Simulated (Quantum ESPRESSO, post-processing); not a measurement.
# 1T-CaBr2, 1 layer: solver and mixing choices, part 3 of 3

Wanted: time, iterations and memory of 1T-CaBr2, 1 layer by eigensolver and mixing.

Quantum ESPRESSO 7.5; plane-wave DFT, PBE, GBRV ultrasoft pseudopotentials.

So far. Step 6 (Ground state: david, local-TF mixing, beta 0.7, history …): Counted from each run's own zero (the valence top), the vacuum level differs from the first run's by +0 meV. Step 7 (SCF with pw.x: david, local-TF mixing, beta 0.2 …): Counted from each run's own zero (the valence top), the vacuum level differs from the first run's by +4 meV.

### Step 8. Self-consistent run: david, local-TF mixing, beta 0.4, history 4

c6.in reads:

```
&control
  prefix = 'c6'
  outdir = './out'
  pseudo_dir = './pseudo'
  calculation = 'scf'
  tprnfor = .true.
/
&system
  ibrav = 0
  nat = 3
  ntyp = 2
  ecutwfc = 40
  ecutrho = 200
  occupations = 'smearing'
  smearing = 'fd'
  degauss = 0.004
  assume_isolated = 'esm'
  esm_bc = 'bc1'
/
&electrons
  conv_thr = 1e-07
  mixing_beta = 0.4
  electron_maxstep = 80
  mixing_mode = 'local-TF'
  diagonalization = 'david'
  mixing_ndim = 4
/
ATOMIC_SPECIES
  Br  79.9040  br_pbe_v1.4.uspp.F.UPF
  Ca  40.0780  ca_pbe_v1.uspp.F.UPF
CELL_PARAMETERS angstrom
  4.27000000000000 0.00000000000000 0.00000000000000
  -2.13500000000000 3.69792847415955 0.00000000000000
  0.00000000000000 0.00000000000000 20.02392504316272
ATOMIC_POSITIONS crystal
  Br  0.666666666667 0.333333333333 -0.075507799711
  Ca  0.000000000000 0.000000000000 0.000000000000
  Br  0.333333333333 0.666666666667 0.075507799711
K_POINTS automatic
  6 6 1 0 0 0
```

Run with:

```sh
OMP_NUM_THREADS=1 mpirun -n 4 pw.x -nk 2 -in c6.in > c6.out
```

What it wrote:

```text
[banner, memory and clock lines left out]
Program PWSCF v.7.5 starts
[...]
Message from routine setup:
[...]
number of electrons       =        24.00
     number of Kohn-Sham states=           16
     kinetic-energy cutoff     =      40.0000  Ry
     charge density cutoff     =     200.0000  Ry
[...]
number of k points=     7  Fermi-Dirac smearing, width (Ry)=  0.0040
[...]
Dense  grid:   101775 G-vectors     FFT dimensions: (  40,  40, 180)
[...]
negative rho (up, down):  2.152E-04 0.000E+00
     Starting wfcs are   18 randomized atomic wfcs
[...]
negative rho (up, down):  9.353E-08 0.000E+00
[...]
estimated scf accuracy    <       0.04757536 Ry
[...]
estimated scf accuracy    <       0.03017156 Ry
[...]
estimated scf accuracy    <       0.00440999 Ry
[...]
estimated scf accuracy    <       0.00325132 Ry
[...]
estimated scf accuracy    <       0.00252066 Ry
[...]
estimated scf accuracy    <       0.00083062 Ry
[...]
estimated scf accuracy    <       0.00030839 Ry
[...]
estimated scf accuracy    <       0.00034808 Ry
[...]
negative rho (up, down):  8.858E-05 0.000E+00
[...]
estimated scf accuracy    <       0.00051052 Ry
[...]
negative rho (up, down):  4.173E-05 0.000E+00
[...]
estimated scf accuracy    <       0.00014264 Ry
[...]
negative rho (up, down):  9.790E-05 0.000E+00
[...]
estimated scf accuracy    <       0.00015946 Ry
[...]
negative rho (up, down):  1.878E-07 0.000E+00
[...]
estimated scf accuracy    <       0.00007435 Ry
[...]
negative rho (up, down):  2.346E-04 0.000E+00
[...]
estimated scf accuracy    <       0.00007947 Ry
[...]
negative rho (up, down):  1.698E-04 0.000E+00
[...]
estimated scf accuracy    <       0.00000898 Ry
[...]
negative rho (up, down):  5.282E-05 0.000E+00
[...]
estimated scf accuracy    <       0.00000533 Ry
[...]
negative rho (up, down):  1.889E-05 0.000E+00
[...]
estimated scf accuracy    <       0.00000140 Ry
[...]
negative rho (up, down):  9.624E-06 0.000E+00
[...]
estimated scf accuracy    <       0.00000247 Ry
[...]
negative rho (up, down):  1.253E-05 0.000E+00
[...]
estimated scf accuracy    <       0.00000021 Ry
[...]
negative rho (up, down):  5.042E-05 0.000E+00
[...]
the Fermi energy is    -5.5176 ev
!    total energy              =    -169.07397892 Ry
     estimated scf accuracy    <       0.00000006 Ry
     smearing contrib. (-TS)   =       0.00000000 Ry
     internal energy E=F+TS    =    -169.07397892 Ry
[...]
one-electron contribution =     317.37352207 Ry
     hartree contribution      =    -160.08503653 Ry
     xc contribution           =     -64.28806722 Ry
     ewald contribution        =    -262.07439724 Ry
     convergence has been achieved in  19 iterations
     negative rho (up, down):  5.042E-05 0.000E+00
[...]
Total force =     0.012118     Total SCF correction =     0.000354
[...]
```

The job ended after 34 s (4 MPI ranks of Intel Xeon Platinum 8259CL at 2.50GHz (Skylake/Cascade Lake), shared host; peak memory 0.61 GiB).

This step gave:

| Quantity | Value |
| --- | --- |
| Fermi energy | -5.518 eV |
| gap by band count | 5.070 eV |

The program's own clock; routines nest. Time by routine:

| routine | wall time (s) | calls |
| --- | --- | --- |
| PWSCF | 32.9 | 1 |
| electrons | 30.64 | 1 |
| c_bands | 12.36 | 20 |
| cegterg | 10.83 | 80 |
| h_psi | 9.18 | 500 |
| fftw | 8.31 | 9264 |
| vloc_psi | 8.21 | 500 |
| sum_band | 7.13 | 20 |
| mix_rho | 5.3 | 20 |
| newd | 4.5 | 20 |
| ffts | 2.83 | 1874 |
| init_run | 1.63 | 1 |
| v_of_rho | 1.47 | 20 |
| fft | 0.82 | 270 |

Counted from each run's own zero (the valence top), the vacuum level differs from the first run's by +4 meV.

### Step 9. Ground state: cg, local-TF mixing, beta 0.4, history 8

c7.in, as its differences from the input of step 8:

```diff
@@ -1,3 +1,3 @@
 &control
-  prefix = 'c6'
+  prefix = 'c7'
   outdir = './out'
@@ -24,4 +24,4 @@
   mixing_mode = 'local-TF'
-  diagonalization = 'david'
-  mixing_ndim = 4
+  diagonalization = 'cg'
+  mixing_ndim = 8
 /
```

Run with:

```sh
OMP_NUM_THREADS=1 mpirun -n 4 pw.x -nk 2 -in c7.in > c7.out
```

What it wrote:

```text
[banner, memory and clock lines left out]
Program PWSCF v.7.5 starts
[...]
Message from routine setup:
[...]
number of electrons       =        24.00
     number of Kohn-Sham states=           16
     kinetic-energy cutoff     =      40.0000  Ry
     charge density cutoff     =     200.0000  Ry
[...]
number of k points=     7  Fermi-Dirac smearing, width (Ry)=  0.0040
[...]
Dense  grid:   101775 G-vectors     FFT dimensions: (  40,  40, 180)
[...]
negative rho (up, down):  2.152E-04 0.000E+00
     Starting wfcs are   18 randomized atomic wfcs
[...]
negative rho (up, down):  1.065E-07 0.000E+00
[...]
estimated scf accuracy    <       0.05200579 Ry
[...]
estimated scf accuracy    <       0.02890298 Ry
[...]
estimated scf accuracy    <       0.00179963 Ry
[...]
estimated scf accuracy    <       0.00129868 Ry
[...]
estimated scf accuracy    <       0.00060008 Ry
[...]
negative rho (up, down):  5.716E-04 0.000E+00
[...]
estimated scf accuracy    <       0.00026595 Ry
[...]
negative rho (up, down):  5.027E-04 0.000E+00
[...]
estimated scf accuracy    <       0.00010939 Ry
[...]
negative rho (up, down):  6.963E-04 0.000E+00
[...]
estimated scf accuracy    <       0.00003233 Ry
[...]
negative rho (up, down):  1.109E-04 0.000E+00
[...]
estimated scf accuracy    <       0.00000729 Ry
[...]
negative rho (up, down):  8.018E-05 0.000E+00
[...]
estimated scf accuracy    <       0.00000043 Ry
[...]
negative rho (up, down):  4.217E-05 0.000E+00
[...]
estimated scf accuracy    <       0.00000017 Ry
[...]
negative rho (up, down):  5.040E-05 0.000E+00
[...]
the Fermi energy is    -5.5167 ev
!    total energy              =    -169.07397895 Ry
     estimated scf accuracy    <       0.00000002 Ry
     smearing contrib. (-TS)   =       0.00000000 Ry
     internal energy E=F+TS    =    -169.07397895 Ry
[...]
one-electron contribution =     317.37354942 Ry
     hartree contribution      =    -160.08529394 Ry
     xc contribution           =     -64.28783719 Ry
     ewald contribution        =    -262.07439724 Ry
     convergence has been achieved in  12 iterations
     negative rho (up, down):  5.040E-05 0.000E+00
[...]
Total force =     0.012274     Total SCF correction =     0.000278
[...]
```

Elapsed: 24 s, on 4 MPI ranks; peak memory 0.59 GiB.

This step gave:

| Property | Result |
| --- | --- |
| Fermi energy | -5.517 eV |
| valence top, on the run's zero | -7.554 eV |
| conduction bottom, on the run's zero | -2.484 eV |
| gap by band count | 5.069 eV |
| vacuum line at the lower end of the cell, over the valence top | 7.554 eV |
| vacuum line at the upper end of the cell, over the valence top | 7.554 eV |

The program's own clock; routines nest. Time by routine:

| routine | wall time (s) | calls |
| --- | --- | --- |
| PWSCF | 23.35 | 1 |
| electrons | 21.07 | 1 |
| c_bands | 9.52 | 13 |
| h_psi | 7.57 | 2074 |
| ccgdiagg | 7.49 | 52 |
| hs_1psi | 6.29 | 2026 |
| vloc_psi | 5.96 | 2074 |
| fftw | 5.92 | 6436 |
| sum_band | 4.65 | 13 |
| mix_rho | 3.21 | 13 |
| newd | 3 | 13 |
| wfcrot | 1.88 | 48 |
| ffts | 1.87 | 1133 |
| init_run | 1.64 | 1 |

Counted from each run's own zero (the valence top), the vacuum level differs from the first run's by +1 meV.

### Step 10. SCF with pw.x: ppcg, local-TF mixing, beta 0.4, history 8

c8.in, as its differences from the input of step 9:

```diff
@@ -1,3 +1,3 @@
 &control
-  prefix = 'c7'
+  prefix = 'c8'
   outdir = './out'
@@ -24,3 +24,3 @@
   mixing_mode = 'local-TF'
-  diagonalization = 'cg'
+  diagonalization = 'ppcg'
   mixing_ndim = 8
```

Run with:

```sh
OMP_NUM_THREADS=1 mpirun -n 4 pw.x -nk 2 -in c8.in > c8.out
```

What it wrote:

```text
[banner, memory and clock lines left out]
Program PWSCF v.7.5 starts

          URL

 %%%%%%%%%%%%%%%%%%%%%%%%%%%%%%%%%%%%%%%%%%%%%%%%%%%%%%%%%%%%%%%%%%%%%%%%%%%%%%
     Error in routine iosys (1):
     PPCG diagonalization not supported anymore (Dec. 2024)
 %%%%%%%%%%%%%%%%%%%%%%%%%%%%%%%%%%%%%%%%%%%%%%%%%%%%%%%%%%%%%%%%%%%%%%%%%%%%%%

     stopping ...
[the rest left out]
```

Wall time 0.6 s (4 MPI ranks); peak memory 0.09 GiB.

The input was rejected at the start.

The fault put into the input: an eigensolver that this release has dropped (electrons.diagonalization = "ppcg").

The message: “iosys (1): PPCG diagonalization not supported anymore (Dec. 2024)”. This release no longer has that solver; david, paro or rmm-davidson serve.

### Step 11. Ground state: paro, local-TF mixing, beta 0.4, history 8

c9.in, as its differences from the input of step 10:

```diff
@@ -1,3 +1,3 @@
 &control
-  prefix = 'c8'
+  prefix = 'c9'
   outdir = './out'
@@ -24,3 +24,3 @@
   mixing_mode = 'local-TF'
-  diagonalization = 'ppcg'
+  diagonalization = 'paro'
   mixing_ndim = 8
```

Run with:

```sh
OMP_NUM_THREADS=1 mpirun -n 4 pw.x -nk 2 -in c9.in > c9.out
```

What it wrote:

```text
[banner, memory and clock lines left out]
Program PWSCF v.7.5 starts
[...]
Message from routine setup:
[...]
number of electrons       =        24.00
     number of Kohn-Sham states=           16
     kinetic-energy cutoff     =      40.0000  Ry
     charge density cutoff     =     200.0000  Ry
[...]
number of k points=     7  Fermi-Dirac smearing, width (Ry)=  0.0040
[...]
Dense  grid:   101775 G-vectors     FFT dimensions: (  40,  40, 180)
[...]
negative rho (up, down):  2.152E-04 0.000E+00
     Starting wfcs are   18 randomized atomic wfcs
[...]
negative rho (up, down):  1.233E-07 0.000E+00
[...]
estimated scf accuracy    <       0.05031069 Ry
[...]
estimated scf accuracy    <       0.03161041 Ry
[...]
estimated scf accuracy    <       0.00349162 Ry
[...]
estimated scf accuracy    <       0.00187734 Ry
[...]
estimated scf accuracy    <       0.00101194 Ry
[...]
negative rho (up, down):  6.085E-05 0.000E+00
[...]
estimated scf accuracy    <       0.00060430 Ry
[...]
negative rho (up, down):  1.516E-04 0.000E+00
[...]
estimated scf accuracy    <       0.00015934 Ry
[...]
negative rho (up, down):  1.335E-03 0.000E+00
[...]
estimated scf accuracy    <       0.00007983 Ry
[...]
negative rho (up, down):  5.803E-04 0.000E+00
[...]
estimated scf accuracy    <       0.00000961 Ry
[...]
negative rho (up, down):  1.134E-04 0.000E+00
[...]
estimated scf accuracy    <       0.00000710 Ry
[...]
negative rho (up, down):  5.019E-05 0.000E+00
[...]
estimated scf accuracy    <       0.00000097 Ry
[...]
negative rho (up, down):  5.038E-05 0.000E+00
[...]
the Fermi energy is    -5.5153 ev
!    total energy              =    -169.07397894 Ry
     estimated scf accuracy    <       0.00000005 Ry
     smearing contrib. (-TS)   =       0.00000000 Ry
     internal energy E=F+TS    =    -169.07397894 Ry
[...]
one-electron contribution =     317.37473315 Ry
     hartree contribution      =    -160.08642546 Ry
     xc contribution           =     -64.28788940 Ry
     ewald contribution        =    -262.07439724 Ry
     convergence has been achieved in  12 iterations
     negative rho (up, down):  5.038E-05 0.000E+00
[...]
Total force =     0.012255     Total SCF correction =     0.000061
[...]
```

Wall time 38 s (4 MPI ranks); peak memory 0.57 GiB; 2.5 min of CPU time.

This step gave:

```
Fermi energy                                                   : -5.515 eV
valence top, on the run's zero                                 : -7.553 eV
conduction bottom, on the run's zero                           : -2.483 eV
gap by band count                                              : 5.070 eV
vacuum line at the lower end of the cell, over the valence top : 7.553 eV
vacuum line at the upper end of the cell, over the valence top : 7.553 eV
```

The program's own clock; routines nest. Time by routine:

| routine | wall time (s) | calls |
| --- | --- | --- |
| PWSCF | 37.06 | 1 |
| electrons | 34.8 | 1 |
| c_bands | 23.4 | 13 |
| paro_k | 21.37 | 52 |
| h_psi | 17.02 | 1430 |
| vloc_psi | 14.73 | 1430 |
| fftw | 13.57 | 14944 |
| sum_band | 4.54 | 13 |
| mix_rho | 3.14 | 13 |
| newd | 3.01 | 13 |
| ffts | 1.86 | 1137 |
| init_run | 1.63 | 1 |
| calbec | 1.43 | 1498 |
| h_psi:calbec | 1.33 | 1430 |

Counted from each run's own zero (the valence top), the vacuum level differs from the first run's by +0 meV.

### Step 12. Ground state: rmm-davidson, local-TF mixing, beta 0.4, history 8

c10.in, as its differences from the input of step 11:

```diff
@@ -1,3 +1,3 @@
 &control
-  prefix = 'c9'
+  prefix = 'c10'
   outdir = './out'
@@ -24,3 +24,3 @@
   mixing_mode = 'local-TF'
-  diagonalization = 'paro'
+  diagonalization = 'rmm-davidson'
   mixing_ndim = 8
```

Run with:

```sh
OMP_NUM_THREADS=1 mpirun -n 4 pw.x -nk 2 -in c10.in > c10.out
```

What it wrote:

```text
[banner, memory and clock lines left out]
Program PWSCF v.7.5 starts
[...]
Message from routine setup:
[...]
number of electrons       =        24.00
     number of Kohn-Sham states=           16
     kinetic-energy cutoff     =      40.0000  Ry
     charge density cutoff     =     200.0000  Ry
[...]
number of k points=     7  Fermi-Dirac smearing, width (Ry)=  0.0040
[...]
Dense  grid:   101775 G-vectors     FFT dimensions: (  40,  40, 180)
[...]
negative rho (up, down):  2.152E-04 0.000E+00
     Starting wfcs are   18 randomized atomic wfcs
[...]
negative rho (up, down):  9.353E-08 0.000E+00
[...]
estimated scf accuracy    <       0.04757536 Ry
[...]
estimated scf accuracy    <       0.03017156 Ry
[...]
estimated scf accuracy    <       0.00587218 Ry
[...]
estimated scf accuracy    <       0.00370979 Ry
[...]
estimated scf accuracy    <       0.00378802 Ry
[...]
estimated scf accuracy    <       0.00437460 Ry
[...]
estimated scf accuracy    <       0.00223643 Ry
[...]
estimated scf accuracy    <       0.00070613 Ry
[...]
negative rho (up, down):  1.018E-03 0.000E+00
[...]
estimated scf accuracy    <       0.00047450 Ry
[...]
negative rho (up, down):  4.042E-04 0.000E+00
[...]
estimated scf accuracy    <       0.00090833 Ry
[...]
negative rho (up, down):  4.116E-04 0.000E+00
[...]
estimated scf accuracy    <       0.00077833 Ry
[...]
negative rho (up, down):  5.841E-05 0.000E+00
[...]
estimated scf accuracy    <       0.00047009 Ry
[...]
negative rho (up, down):  2.472E-03 0.000E+00
[...]
estimated scf accuracy    <       0.00034414 Ry
[...]
negative rho (up, down):  2.626E-03 0.000E+00
[...]
estimated scf accuracy    <       0.00056379 Ry
[...]
negative rho (up, down):  3.760E-04 0.000E+00
[...]
estimated scf accuracy    <       0.00251428 Ry
[...]
negative rho (up, down):  2.153E-04 0.000E+00
[...]
estimated scf accuracy    <       0.00001480 Ry
[...]
negative rho (up, down):  2.615E-04 0.000E+00
[...]
estimated scf accuracy    <       0.00000546 Ry
[...]
negative rho (up, down):  4.238E-05 0.000E+00
[...]
estimated scf accuracy    <       0.00001169 Ry
[...]
negative rho (up, down):  1.860E-05 0.000E+00
[...]
estimated scf accuracy    <       0.00000031 Ry
[...]
negative rho (up, down):  5.037E-05 0.000E+00
[...]
the Fermi energy is    -5.5163 ev
!    total energy              =    -169.07397893 Ry
     estimated scf accuracy    <       0.00000006 Ry
     smearing contrib. (-TS)   =       0.00000000 Ry
     internal energy E=F+TS    =    -169.07397893 Ry
[...]
one-electron contribution =     317.37528582 Ry
     hartree contribution      =    -160.08697929 Ry
     xc contribution           =     -64.28788823 Ry
     ewald contribution        =    -262.07439724 Ry
     convergence has been achieved in  20 iterations
     negative rho (up, down):  5.037E-05 0.000E+00
[...]
Total force =     0.012162     Total SCF correction =     0.000288
[...]
```

The job ended after 34 s (4 MPI ranks; peak memory 0.62 GiB).

Numbers from this step:

| Item | Value |
| --- | --- |
| Fermi energy | -5.516 eV |
| valence top, on the run's zero | -7.556 eV |
| conduction bottom, on the run's zero | -2.486 eV |
| vacuum line at the lower end of the cell, over the valence top | 7.556 eV |
| vacuum line at the upper end of the cell, over the valence top | 7.556 eV |

The program's own clock; routines nest. Time by routine:

| routine | wall time (s) | calls |
| --- | --- | --- |
| PWSCF | 33.66 | 1 |
| electrons | 31.39 | 1 |
| c_bands | 11.82 | 21 |
| h_psi | 8.84 | 411 |
| fftw | 8.27 | 8822 |
| vloc_psi | 7.97 | 411 |
| sum_band | 7.54 | 21 |
| mix_rho | 5.82 | 21 |
| newd | 4.92 | 21 |
| crmmdiagg | 4.41 | 56 |
| ffts | 3.1 | 1997 |
| wfcrot | 2.49 | 60 |
| init_run | 1.64 | 1 |
| v_of_rho | 1.4 | 21 |

Counted from each run's own zero (the valence top), the vacuum level differs from the first run's by +3 meV.

### Step 13. The series side by side

All levels:

| level | vacuum level over the valence top (eV) | its change from the first (meV) | energy from the first (meV an atom) | SCF iterations | wall time (s) | peak memory (GiB) | CPU time (s) |
| --- | --- | --- | --- | --- | --- | --- | --- |
| david, local-TF mixing, beta 0.4, history 8 | 7.553 | 0 | 0 | 19 | 35.17 | 0.57 | 139.9 |
| david, plain mixing, beta 0.4, history 8 | 7.552 | -0.29 | 4.54e-4 | 23 | 34.35 | 0.62 | 136.7 |
| david, plain mixing, beta 0.7, history 8 | 7.552 | -0.9883 | 9.07e-5 | 9 | 18.11 | 0.61 | 71.68 |
| david, TF mixing, beta 0.4, history 8 | 7.555 | 1.902 | -4.54e-5 | 27 | 40.21 | 0.62 | 160.1 |
| david, local-TF mixing, beta 0.7, history 8 | 7.553 | 0.215 | 0 | 19 | 35.91 | 0.6 | 142.9 |
| david, local-TF mixing, beta 0.2, history 8 | 7.557 | 3.942 | 0 | 23 | 38.75 | 0.58 | 154.3 |
| david, local-TF mixing, beta 0.4, history 4 | 7.557 | 3.862 | 4.54e-5 | 19 | 33.55 | 0.61 | 133.4 |
| cg, local-TF mixing, beta 0.4, history 8 | 7.554 | 0.8533 | -9.07e-5 | 12 | 24 | 0.59 | 95.29 |
| paro, local-TF mixing, beta 0.4, history 8 | 7.553 | 0.215 | -4.54e-5 | 12 | 37.71 | 0.57 | 150.1 |
| rmm-davidson, local-TF mixing, beta 0.4, history 8 | 7.556 | 3.302 | 0 | 20 | 34.31 | 0.62 | 136.5 |

### Step 14. What came out

```
fastest                            : david, plain mixing, beta 0.7, history 8: 18 s, 9 iterations
slowest that converged             : david, TF mixing, beta 0.4, history 8: 40 s, 27 iterations
fewest iterations                  : david, plain mixing, beta 0.7, history 8: 9
largest change of the vacuum level : 4 meV
```

**Reading.** The fastest choice is david, plain mixing, beta 0.7, history 8: 18 s, 9 iterations. The converged runs took 9 to 27 iterations and agree within 5 meV in the vacuum level; counts also move with the parallel layout and the random start, so differences of a few iterations rank nothing. Refused or stopped by an error: ppcg, local-TF mixing, beta 0.4, history 8. The times come from a shared host and are rough. Peak memory is sampled during the run and can miss the peak. The geometry is as built, not relaxed.

[Logs are printed without paths, hosts, clocks, repeated set-up lines and the standing remarks that a program may print on its own settings, such as how far it seeks lower states.]

[Hosts, paths, dates, database ids (printed as entryN), source tags and the programs' standing remarks are cut or masked in the printed files.]

[Maps of the electrostatic potential energy from the unnamed code leave out the sawtooth potential of an applied field or a dipole correction, so their vacuum need not be flat; planar profiles and work functions include it.]
